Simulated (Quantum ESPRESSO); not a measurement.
# NiO2 monolayer: does it carry moments?

Several magnetic starts are tried on NiO2 monolayer.

Calculated with Quantum ESPRESSO 7.5; PBE with U = 5.1 eV on Ni d, ortho-atomic projectors; plane waves, U on orthogonalised atomic orbitals unless named otherwise, collinear spin, no spin–orbit coupling.

This is a report of a sequence of runs, with most program output left out.

### 1. Starting point

The cell holds 3 atoms: 1 Ni and 2 O. Its edges and angles: a = 2.815 Å, b = 2.814 Å, c = 17.091 Å, α = 90.0°, β = 90.0°, γ = 120.0°. It derives from NiO2. one layer cut from the bulk crystal, unrelaxed, 15 A of vacuum. Vacuum lies along c.

### 2. A first run with parallel moments

One run in the crystal's own cell, under PBE with U = 5.1 eV on Ni d, ortho-atomic projectors, Quantum ESPRESSO with GBRV potentials, shows which elements keep a moment. Transition or f elements with 0.3 μB or more enter the spin model; moments induced on other atoms do not.

Contents of pw.in:

```
&control
  calculation = 'scf'
  prefix = 'pw'
  outdir = './tmp/'
  pseudo_dir = './pseudo/'
  verbosity = 'low'
/
&system
  ibrav = 0
  nat = 3
  ntyp = 2
  ecutwfc = 45
  ecutrho = 360
  nbnd = 25
  occupations = 'smearing'
  smearing = 'fd'
  degauss = 0.00367493
  nspin = 2
  starting_magnetization(1) = 0.1111
/
&electrons
  conv_thr = 7.5e-09
  electron_maxstep = 120
  mixing_beta = 0.3
  mixing_mode = 'plain'
/
ATOMIC_SPECIES
  Ni 58.6934 Ni.upf
  O 15.9990 O.upf
CELL_PARAMETERS angstrom
  2.81463536 -0.00000021 0.00000000
  -1.40678236 2.43723679 0.00000000
  0.00000000 0.00000000 17.09069100
ATOMIC_POSITIONS crystal
  Ni 0.00000000 0.00000000 0.50000000
  O 0.67631200 0.33815600 0.56116500
  O 0.32368800 0.66184400 0.43883500
K_POINTS automatic
  10 10 1 0 0 0
HUBBARD {ortho-atomic}
U Ni-3d 5.1
```

Command:

```bash
$ OMP_NUM_THREADS=1 mpirun -n 4 pw.x -nk 4 -in pw.in > pw.out
```

The job ended after 94 s (4 MPI ranks of Arm Neoverse V2, shared host; peak memory 0.98 GiB).

No atom keeps a moment above 0.05 μB.

The run ends non-magnetic; no element reaches 0.3 μB.

### 3. Parallel start

The parallel start is run again with a narrower occupation width, which is kinder to small moments.

Changes to pw.in since step 2:

```diff
@@ -16,3 +16,3 @@
   smearing = 'fd'
-  degauss = 0.00367493
+  degauss = 0.00293995
   nspin = 2
```

It took 92 s on 4 MPI ranks; peak memory 1.1 GiB.

No atom keeps a moment above 0.05 μB.

The run ends non-magnetic.

### 4. Compensated q=(0,1/2,0) +− start

Some crystals lose a parallel moment but keep an opposed one, so this pattern is tried.

Contents of pw.in:

```
&control
  calculation = 'scf'
  prefix = 'pw'
  outdir = './tmp/'
  pseudo_dir = './pseudo/'
  verbosity = 'low'
/
&system
  ibrav = 0
  nat = 6
  ntyp = 3
  ecutwfc = 45
  ecutrho = 360
  nbnd = 42
  occupations = 'smearing'
  smearing = 'fd'
  degauss = 0.00293995
  nspin = 2
  starting_magnetization(1) = 0.1111
  starting_magnetization(2) = -0.1111
/
&electrons
  conv_thr = 1.5e-08
  electron_maxstep = 120
  mixing_beta = 0.3
  mixing_mode = 'plain'
/
ATOMIC_SPECIES
  Ni1 58.6934 Ni.upf
  Ni2 58.6934 Ni.upf
  O 15.9990 O.upf
CELL_PARAMETERS angstrom
  2.81463536 -0.00000021 0.00000000
  -2.81356472 4.87447358 0.00000000
  0.00000000 0.00000000 17.09069100
ATOMIC_POSITIONS crystal
  Ni1 0.00000000 0.00000000 0.50000000
  Ni2 0.00000000 0.50000000 0.50000000
  O 0.67631200 0.16907800 0.56116500
  O 0.67631200 0.66907800 0.56116500
  O 0.32368800 0.33092200 0.43883500
  O 0.32368800 0.83092200 0.43883500
K_POINTS automatic
  10 5 1 0 0 0
HUBBARD {ortho-atomic}
U Ni1-3d 5.1
U Ni2-3d 5.1
```

Elapsed: 3.3 min, on 4 MPI ranks; peak memory 1.6 GiB; 13 min of CPU time.

No atom keeps a moment above 0.05 μB.

The run ends non-magnetic.

### 5. Compensated q=(1/2,0,0) +− start

This run holds the same structure in another cell (a 2.815 → 5.629 Å, b 5.628 → 2.814 Å).

Changes to pw.in since step 4:

```diff
@@ -32,4 +32,4 @@
 CELL_PARAMETERS angstrom
-  2.81463536 -0.00000021 0.00000000
-  -2.81356472 4.87447358 0.00000000
+  5.62927072 -0.00000042 0.00000000
+  -1.40678236 2.43723679 0.00000000
   0.00000000 0.00000000 17.09069100
@@ -37,9 +37,9 @@
   Ni1 0.00000000 0.00000000 0.50000000
-  Ni2 0.00000000 0.50000000 0.50000000
-  O 0.67631200 0.16907800 0.56116500
-  O 0.67631200 0.66907800 0.56116500
-  O 0.32368800 0.33092200 0.43883500
-  O 0.32368800 0.83092200 0.43883500
+  Ni2 0.50000000 0.00000000 0.50000000
+  O 0.33815600 0.33815600 0.56116500
+  O 0.83815600 0.33815600 0.56116500
+  O 0.16184400 0.66184400 0.43883500
+  O 0.66184400 0.66184400 0.43883500
 K_POINTS automatic
-  10 5 1 0 0 0
+  5 10 1 0 0 0
 HUBBARD {ortho-atomic}
```

Elapsed: 3.2 min, on 4 MPI ranks; peak memory 1.6 GiB; 13 min of CPU time.

No atom keeps a moment above 0.05 μB.

The run ends non-magnetic.

### 6. Outcome

- start “parallel +”: non-magnetic
- start “compensated q=(0,1/2,0) +−”: non-magnetic
- start “compensated q=(1/2,0,0) +−”: non-magnetic

**Reading.** NiO2 monolayer keeps no moment at this level from any start that finished.

[Logs and program files are shortened in this print: banners, set-up blocks, solver, clock and traceback lines can be left out without a mark of their own.]

[Logs are printed without paths, hosts, clocks, repeated set-up lines and the standing remarks that a program may print on its own settings, such as how far it seeks lower states.]

[Hosts, paths, dates, database ids (printed as entryN), source tags and the programs' standing remarks are cut or masked in the printed files.]

[Where a cell is said to come from a database of computed structures, the database is the Materials Project.]
